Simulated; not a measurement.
# Os/1 ML Co on Os(0001), hcp site, 2 substrate layers: parallel and opposed starts

Aim: find out whether Os/1 ML Co on Os(0001), hcp site, 2 substrate layers carries moments, and which collinear order costs least.

Method: PBE; plane-wave spin-polarised DFT, collinear, PAW, self-consistent single point; PAW set soft_1.

In doubt: warnings of the run leave room for a lower electronic state (step 3), so energies may not be the lowest and differences between runs may mislead.

### 1. Starting point

The cell holds 4 atoms: 3 Os and 1 Co. Cell: a = 2.734 Å, b = 2.734 Å, c = 20.335 Å, α = 90.0°, β = 90.0°, γ = 120.0°. pseudomorphic film on the measured substrate lattice, hard-sphere layer spacings, unrelaxed, 14 A of vacuum. Vacuum lies along c.

Coordinates:

```cif
data_structure
_symmetry_space_group_name_H-M 'P 1'
_symmetry_Int_Tables_number 1
_cell_length_a 2.7341
_cell_length_b 2.7341
_cell_length_c 20.3346
_cell_angle_alpha 90.000
_cell_angle_beta 90.000
_cell_angle_gamma 120.000
_cell_volume 131.64
loop_
_atom_site_label
_atom_site_type_symbol
_atom_site_fract_x
_atom_site_fract_y
_atom_site_fract_z
_atom_site_occupancy
Os1 Os 0.00000 0.00000 0.34424 1
Os2 Os 0.66667 0.33333 0.45046 1
Co3 Co 0.00000 0.00000 0.55311 1
Os4 Os 0.66667 0.33333 0.65576 1
```

### 2. Run 1 (ferro +)

The first start has every moment pointing the same way.

input.yaml reads:

```yaml
crystal:
  lattice:
    - [2.7341, 0.0, 0.0]
    - [-1.36705, 2.3678, 0.0]
    - [0.0, 0.0, 20.334623]
  atoms:
    - { symbol: Os, position: [0.0, 0.0, 0.34424] }
    - { symbol: Os, position: [0.666667, 0.333333, 0.450456] }
    - { symbol: Co, position: [0.0, 0.0, 0.553108], spin: 2.0 }
    - { symbol: Os, position: [0.666667, 0.333333, 0.65576] }
magnetization:
  spin_polarized: true
kpoints:
  mp_grid: { grid: [14, 14, 1] }
hamiltonian:
  xc: pbe
  pseudopotentials: { kind: paw, paw: { folder: soft_1 } }
scf:
  occupations: { method: fermi_dirac, width: 0.15 }
checkpoint:
  write: ground.run
  compress: false
  write_wavefunctions: false
  write_every: 100000
```

Started as:

```sh
$ dft run input.yaml --threads 4 --pin off --max-ram 8192MiB --backend cpu --events-out ev --progress --plain --runs-dir out
```

Numbers of over 12 decimals in the logs are rounded to 6 here.

Output:

```text
Warning: the atoms were moved onto the symmetric positions of the space group found under crystal.symmetry.tolerance 1.0e-5 (fractional; no operation is sought that the atoms, as they stand in a round, miss by more than twice it, and no atom is moved by as much as it), and the run uses the moved positions. Before a round's move an operation carried an atom to 1.37e-6 Å from where it should land, the largest such dist [...]
band count auto-derived: 42 (N_el = 65.0; filled up to band 33; 41 by the electrons, moments and atoms)
Engine: dft, aarch64-unknown-linux-gnu
Pseudopotentials: kind: paw
Pseudopotential: Os, paw, valence charge 16, recommended cutoff 420 eV (normal), soft_1/Os.paw
Pseudopotential: Co, paw, valence charge 17, recommended cutoff 420 eV (normal), soft_1/Co.paw
Functional definition: PBE
  parameter kappa = 0.804
  parameter beta = 0.066725
  exchange = pbe_x(kappa = kappa, mu = beta*pi^2/3)
  correlation = pbe_c(beta = beta)
Crystal: 4 atoms, lattice volume = 131.642 Å³
Basis set: ecut = 420 eV, 2581 PW (Γ)
Bands: 42, of which v1, the nominal top of the filled ones, is band 33 counted from 1 (32 counted from 0)
Symmetry: 6 space group operations
Space group: P3m1 (ITA 156), of the structure as read, at distance tolerance 5.1e-5 Å
Magnetic group: BNS 156.49 (UNI 1279), of the structure as read, at distance tolerance 5.1e-5 Å
k-points: 24 of 196 (time reversal used)
Non-local potential: Os, projectors of the file, l = 0: 3, l = 1: 2, l = 2: 2, l = 3: 1
Non-local potential: Co, projectors of the file, l = 0: 3, l = 1: 2, l = 2: 3, l = 3: 1
PAW form: soft (Blöchl's): semilocal exchange-correlation on the pseudo side does not see the compensation charge
PAW one-centre angular grid: Os, 590 points (default); XC on 64 Gauss nodes
PAW one-centre angular grid: Co, 590 points (default); XC on 64 Gauss nodes
Initial density: superposition of atomic densities (neutral atoms: chi_scale 0, normalization atom)
Starting moments: Σ|m| = 2 μB on 1 of 4 sites
Initial wavefunctions: pseudopotential atomic-orbital guess
Functional: x = pbe(κ = 0.804, μ = 0.219515), c = pbe(β = 0.066725)
SCF iter   1: F=—  HF=-39281.570482 eV  |F-HF|=—  |Δ(HF+E_count)|=         —  Δρ=2.47e-2 (↑2.47e-2 ↓1.99e-2)  dr2=5.89e0  dr2_m=1.47e-1  M=1.491 μB ∫|m|=1.759 μB  β_m=0.30  ethr=3.10e-3  ⟨swp⟩=8.8  Hψ=9576  notcnv=0  defer=1
Mixer restart at iter 1: flushing history
preconditioner: auto → LDOS  [metal: Δε(μ)=0.010 eV  Ē_g=6.475 eV  σ=0.150 eV  W_gap=0.02  n_scr=14 (ndim 8)  ℏωp=18.6 eV  f_vac=0.502  D(μ)=4.73/eV (n_scr^D=16)]
spin=Collinear: LDOS preconditioning applied to the charge; magnetization (m = ρ↑ − ρ↓) channel mixes plain (no charge-response kernel on spin).
SCF iter   2: F=—  HF=-39280.895040 eV  |F-HF|=—  |Δ(HF+E_count)|=   6.75e-1  Δρ=1.39e-2 (↑1.19e-2 ↓1.39e-2)  dr2=1.42e0  dr2_m=7.01e-2  M=1.455 μB ∫|m|=1.784 μB  β_m=0.40  ethr=3.10e-3  ⟨swp⟩=2.2  Hψ=3503  notcnv=0  defer=9
SCF iter   3: F=—  HF=-39281.124007 eV  |F-HF|=—  |Δ(HF+E_count)|=   2.29e-1  Δρ=7.79e-3 (↑7.79e-3 ↓7.53e-3)  dr2=1.41e-1  dr2_m=5.28e-2  M=1.350 μB ∫|m|=1.743 μB  β_m=0.48  ethr=2.18e-3  ⟨swp⟩=3.0  Hψ=3261  notcnv=0  defer=9
SCF iter   4: F=—  HF=-39281.246754 eV  |F-HF|=—  |Δ(HF+E_count)|=   1.23e-1  Δρ=8.07e-3 (↑4.08e-3 ↓8.07e-3)  dr2=2.93e-2  dr2_m=4.16e-2  M=1.239 μB ∫|m|=1.662 μB  β_m=0.74  ethr=2.17e-4  ⟨swp⟩=2.1  Hψ=3367  notcnv=0  defer=9
SCF iter   5: F=—  HF=-39281.280381 eV  |F-HF|=—  |Δ(HF+E_count)|=   3.36e-2  Δρ=4.36e-3 (↑2.89e-3 ↓4.36e-3)  dr2=1.84e-2  dr2_m=1.53e-2  M=1.154 μB ∫|m|=1.583 μB  β_m=0.87  ethr=4.51e-5  ⟨swp⟩=2.4  Hψ=3617  notcnv=0  defer=12
SCF iter   6: F=—  HF=-39281.284735 eV  |F-HF|=—  |Δ(HF+E_count)|=   4.35e-3  Δρ=1.27e-3 (↑1.27e-3 ↓1.20e-3)  dr2=2.37e-2  dr2_m=4.77e-5  M=1.138 μB ∫|m|=1.555 μB  β_m=0.73  ethr=2.82e-5  ⟨swp⟩=2.9  Hψ=4001  notcnv=0  defer=12
SCF iter   7: F=—  HF=-39281.279516 eV  |F-HF|=—  |Δ(HF+E_count)|=   5.22e-3  Δρ=3.72e-4 (↑3.72e-4 ↓1.34e-4)  dr2=4.18e-4  dr2_m=2.64e-5  M=1.132 μB ∫|m|=1.548 μB  β_m=0.73  ethr=2.82e-5  ⟨swp⟩=2.5  Hψ=3345  notcnv=0  defer=12
SCF iter   8: F=—  HF=-39281.279564 eV  |F-HF|=—  |Δ(HF+E_count)|=   4.88e-5  Δρ=1.88e-4 (↑1.88e-4 ↓8.73e-5)  dr2=1.29e-4  dr2_m=4.62e-6  M=1.134 μB ∫|m|=1.546 μB  β_m=0.68  ethr=6.42e-7  ⟨swp⟩=2.5  Hψ=3558  notcnv=0  defer=12
SCF iter   9: F=—  HF=-39281.279554 eV  |F-HF|=—  |Δ(HF+E_count)|=   1.02e-5  Δρ=8.78e-5 (↑8.78e-5 ↓2.89e-5)  dr2=4.96e-6  dr2_m=3.80e-6  M=1.131 μB ∫|m|=1.542 μB  β_m=0.76  ethr=1.98e-7  ⟨swp⟩=2.1  Hψ=2758  notcnv=0  defer=12
SCF iter  10: F=—  HF=-39281.279557 eV  |F-HF|=—  |Δ(HF+E_count)|=   3.34e-6  Δρ=1.46e-5 (↑1.46e-5 ↓9.21e-6)  dr2=1.22e-6  dr2_m=8.54e-8  M=1.130 μB ∫|m|=1.540 μB  β_m=0.71  ethr=7.64e-9  ⟨swp⟩=2.6  Hψ=3616  notcnv=0  defer=12
SCF iter  11: F=—  HF=-39281.279559 eV  |F-HF|=—  |Δ(HF+E_count)|=   1.46e-6  Δρ=1.17e-5 (↑5.69e-6 ↓1.17e-5)  dr2=3.63e-7  dr2_m=3.78e-8  M=1.131 μB ∫|m|=1.540 μB  β_m=0.78  ethr=1.87e-9  ⟨swp⟩=2.3  Hψ=3113  notcnv=0  defer=12
SCF iter  12: F=—  HF=-39281.279559 eV  |F-HF|=—  |Δ(HF+E_count)|=   1.62e-7  Δρ=2.59e-6 (↑2.47e-6 ↓2.59e-6)  dr2=1.40e-8  dr2_m=4.20e-9  M=1.131 μB ∫|m|=1.540 μB  β_m=0.81  ethr=5.59e-10  ⟨swp⟩=2.0  Hψ=2531  notcnv=0  defer=12
SCF iter  13: F=—  HF=-39281.279559 eV  |F-HF|=—  |Δ(HF+E_count)|=   1.22e-8  Δρ=6.70e-6 (↑3.89e-6 ↓6.70e-6)  dr2=1.71e-7  dr2_m=3.61e-9  M=1.131 μB ∫|m|=1.540 μB  β_m=0.72  ethr=2.15e-11  ⟨swp⟩=3.3  Hψ=4533  notcnv=0  defer=12
SCF iter  14: F=-39281.279559 eV  HF=-39281.279559 eV  |F-HF|=3.97e-8  |Δ(HF+E_count)|=   3.92e-9  Δρ=3.41e-6 (↑1.49e-6 ↓3.41e-6)  dr2=4.21e-8  dr2_m=1.79e-9  M=1.131 μB ∫|m|=1.540 μB  ethr=2.15e-11  ⟨swp⟩=1.2  Hψ=5509  notcnv=0
SCF 1 converged in 14 iterations: F = -39281.279559 eV  dr2 = 4.21e-8
  greatest PAW one-centre occupation: 1.001 electrons in one spin orbital (limit 2), on the Co atom at site 2 (counted from 0), in its partial waves of l = 1
SCF converged after 14 iterations
Magnetization: 1.1305 μB (33.0653 up, 31.9347 down)
Absolute magnetization: 1.5470 μB (∫|ρ↑−ρ↓|, with the PAW one-centre terms)
Spin contamination: 0.2291 ħ² per cell (⟨S²⟩ above its minimum at these occupations)
Per-site moments (μB) at R_I (Å): [(-0.070342, 1.103526), (-0.010029, 1.079534), (1.224570, 1.079534), (0.032387, 1.079534)]
Free energy (F): -39281.279559 eV
Harris-Foulkes:  -39281.279559 eV  (|F-HF|=3.97e-8)
Internal energy: -39280.918734 eV  (E = F + TS)
E sigma→0 (E₀):  -39281.099147 eV
Entropy (-TS):   -0.360825 eV (-90.206 meV/atom)
Fermi energy:    6.659190 eV
--- Per-component energies (eV) ---
  E_band       = -1550.078762
  E_kinetic    = 1753.851748
  E_local      = -76723.089594  (includes V_loc(G=0)·N_el)
  E_nonlocal   = 1024.194268
  E_hartree    = 37272.934074
  E_xc         = -786.986465
  E_vxc        = -848.131567  (∫ρ·V_xc dr)
  E_paw        = -28712.401604  (= ΣΔE_a)
  E_vpaw       = -1302.743764  (= ΣTr[D̂ρ^β])
  E_aug_tail   = 0.001303  (compensation charges beyond the density's cutoff)
  E_ewald      = 26890.577535
  E_smearing   = -0.360825  (= −TS)
  E_closure    = -0.000000  (closes the sum)
  Σ components = -39281.279559   (vs F -39281.279559, Δ=0.00e0)
```

Elapsed: 11 s, on 4 threads of Arm Neoverse V1, shared host; peak memory 0.51 GiB.

Site moment by atom:

```
atom  site moment (μB)
 Os1             -0.07
 Os2             -0.01
 Co3              1.22
 Os4              0.03
```

The run ends ferromagnetic, with moments up to 1.22 μB.

### 3. Run 2 (antiferro q=(0,1/2,0) +−)

Wavevectors q are in fractions of the reciprocal vectors of the first cell as typed.

Now an order with opposed moments, at the same cutoff and smearing.

The cell is doubled to 8 atoms to hold this order.

input.yaml, the sections that differ from step 2:

```yaml
crystal:
  lattice:
    - [2.7341, 0.0, 0.0]
    - [-2.7341, 4.7356, 0.0]
    - [0.0, 0.0, 20.334623]
  atoms:
    - { symbol: Os, position: [0.0, 0.0, 0.34424] }
    - { symbol: Os, position: [0.0, 0.5, 0.34424] }
    - { symbol: Os, position: [0.666667, 0.1666665, 0.450456] }
    - { symbol: Os, position: [0.666667, 0.6666665, 0.450456] }
    - { symbol: Co, position: [0.0, 0.0, 0.553108], spin: 2.0 }
    - { symbol: Co, position: [0.0, 0.5, 0.553108], spin: -2.0 }
    - { symbol: Os, position: [0.666667, 0.1666665, 0.65576] }
    - { symbol: Os, position: [0.666667, 0.6666665, 0.65576] }
kpoints:
  mp_grid: { grid: [14, 7, 1] }
# magnetization, hamiltonian, scf, checkpoint: as in step 2
```

Output:

```text
[...]
Crystal: 8 atoms, lattice volume = 263.285 Å³
Basis set: ecut = 420 eV, 5137 PW (Γ)
Bands: 83, of which v1, the nominal top of the filled ones, is band 65 counted from 1 (64 counted from 0)
Symmetry: 2 space group operations
[...]
k-points: 32 of 98 (time reversal used)
[...]
Starting moments: Σ|m| = 4 μB on 2 of 8 sites
Starting magnetic order: antiferromagnet; a translation exchanges its spin sublattices: spin-degenerate at every k-point
[...]
SCF iter   1: F=—  HF=-78563.076940 eV  |F-HF|=—  |Δ(HF+E_count)|=         —  Δρ=2.97e-2 (↑2.97e-2 ↓2.97e-2)  dr2=1.08e1  dr2_m=1.20e0  M=0.000 μB ∫|m|=2.919 μB  β_m=0.30  ethr=3.10e-3  ⟨swp⟩=7.9  Hψ=11987  notcnv=0  defer=25
[...]
SCF iter  16: F=-78562.491297 eV  HF=-78562.491297 eV  |F-HF|=4.34e-8  |Δ(HF+E_count)|=   6.25e-8  Δρ=1.69e-6 (↑1.69e-6 ↓1.68e-6)  dr2=4.59e-8  dr2_m=1.12e-9  M=0.000 μB ∫|m|=1.789 μB  ethr=5.84e-12  ⟨swp⟩=1.1  Hψ=9006  notcnv=0
SCF 1 converged in 16 iterations: F = -78562.491297 eV  dr2 = 4.59e-8
[...]
Starting moments: Σ|m| = 4 μB on 2 of 8 sites; this step starts from the density that it was given
[...]
the translation (0, 0.5, 0) carries every atom to within crystal.symmetry.tolerance of an atom of its element with the starting moment reversed, but both spin channels are solved: the run starts from a saved state that isn't shown to keep it, or this solve from the single point that its walk made first
iter 1 solved again at ethr=3.56e-11 eV; its pass at ethr=7.69e-7 eV (dr2=4.63e-8 eV) is discarded
[...]
SCF iter   4: F=—  HF=-78562.559278 eV  |F-HF|=—  |Δ(HF+E_count)|=   9.97e-3  Δρ=8.16e-4 (↑8.16e-4 ↓3.90e-4)  dr2=8.60e-3  dr2_m=1.17e-4  M=-2.263 μB ∫|m|=3.083 μB  ethr=7.69e-7  ⟨swp⟩=1.2  Hψ=12932  notcnv=0
this SCF's setup event announced max_iter 4: a cap that the engine derives, which gives way to 184 iterations because this look along open shells stands lower than the state that it set out from. From here on the SCF can send more iterations than it announced.
SCF iter   5: F=—  HF=-78562.559125 eV  |F-HF|=—  |Δ(HF+E_count)|=   1.52e-4  Δρ=1.10e-4 (↑1.10e-4 ↓6.34e-5)  dr2=6.25e-4  dr2_m=2.16e-6  M=-2.260 μB ∫|m|=3.079 μB  ethr=7.69e-7  ⟨swp⟩=1.0  Hψ=11062  notcnv=0
[...]
SCF iter  11: F=-78562.559118 eV  HF=-78562.559118 eV  |F-HF|=1.81e-8  |Δ(HF+E_count)|=  4.37e-11  Δρ=3.77e-7 (↑3.77e-7 ↓3.48e-7)  dr2=1.83e-8  dr2_m=7.19e-12  M=-2.261 μB ∫|m|=3.080 μB  ethr=1.45e-11  ⟨swp⟩=1.0  Hψ=10880  notcnv=0
SCF 2 converged in 11 iterations: F = -78562.559118 eV  dr2 = 1.83e-8
[...]
WARN: an SCF from ferromagnetic starting moments (0.00, 0.00, 0.00, 0.00, -2.00, -2.00, 0.00, 0.00 Bohr magnetons, atom by atom) was not made, by what the run has read of turns of its moments that order reads lower: the deck asks for what bars it, or types moments that do (magnetization.spin_polarized, in the input reference, names some of the keys), or the run goes by scf.lower_state_search: light, the default, which as a rule tries one only behind a close that has lost an order of both signs, or on which an open d or half-filled 4f shell of a PAW file has lost a moment that was set nearer to Hund's than to what is left; [rest of the remark cut]
SCF converged after 16 iterations
Magnetization: 0.0000 μB (65.0000 up, 65.0000 down)
Absolute magnetization: 1.7971 μB (∫|ρ↑−ρ↓|, with the PAW one-centre terms)
[...]
Per-site moments (μB) at R_I (Å): [(0.026669, 1.103526), (-0.026669, 1.103526), (-0.00676004, 1.079534), (0.00676004, 1.079534), (0.734121, 1.079534), (-0.734121, 1.079534), (0.022068, 1.079534), (-0.022068, 1.079534)]
Free energy (F): -78562.491297 eV
[...]
Internal energy: -78561.728237 eV  (E = F + TS)
E sigma→0 (E₀):  -78562.109767 eV
Entropy (-TS):   -0.763059 eV (-95.382 meV/atom)
Fermi energy:    6.658892 eV
[...]
```

It took 5.6 min on 4 threads; peak memory 3.3 GiB; 22 min of CPU time.

Site moment by atom:

```
atom  site moment (μB)
 Os1             0.027
 Os2            -0.027
 Os3            -0.007
 Os4             0.007
 Co5             0.734
 Co6            -0.734
 Os7             0.022
 Os8            -0.022
```

The run ends antiferromagnetic, with moments up to 0.734 μB, 8.48 meV an atom above the first run in free energy.

### 4. Energies of the orders

Lowest of the starts tried; no proof of the ground state. Ranking, by row:

```
             typed order        final state  order kept  energy over the lowest (meV an atom)  energy (meV a magnetic atom)  largest moment (μB)  net moment (μB a cell)  atoms
                 ferro +      ferromagnetic         yes                                     0                             0                1.225                   1.131      4
antiferro q=(0,1/2,0) +-  antiferromagnetic         yes                                 8.478                         33.91                0.734                       0      8
```

### 5. Results

```
lowest state found                : ferromagnetic (typed ferro +)
largest site moment in that state : 1.22 μB
net moment a cell in that state   : 1.13 μB
next state                        : antiferromagnetic, 33.9 meV a magnetic atom higher
```

Of the runs that finished, the ferromagnetic state from the start «ferro +» lies lowest, with moments up to 1.22 μB, 34 meV a magnetic atom below the next, an antiferromagnetic state. These are free energies at a smearing of 0.15 eV; extrapolated to zero width the step to the next state is 44.3 meV a magnetic atom.

What this leaves open: Only free energies at a smearing of 0.15 eV are compared; with states at the Fermi level the differences shift at zero width. Only 2 distinct collinear end states were compared; further patterns, canted and longer-period orders are not in the ranking.

[Logs and program files are shortened in this print: banners, set-up blocks, solver, clock and traceback lines can be left out without a mark of their own.]

[Logs are printed without paths, hosts, clocks, repeated set-up lines and the standing remarks that a program may print on its own settings, such as how far it seeks lower states.]

[Hosts, paths, dates, database ids (printed as entryN), source tags and the programs' standing remarks are cut or masked in the printed files.]

[Where a cell is said to come from a database of computed structures, the database is the Materials Project.]
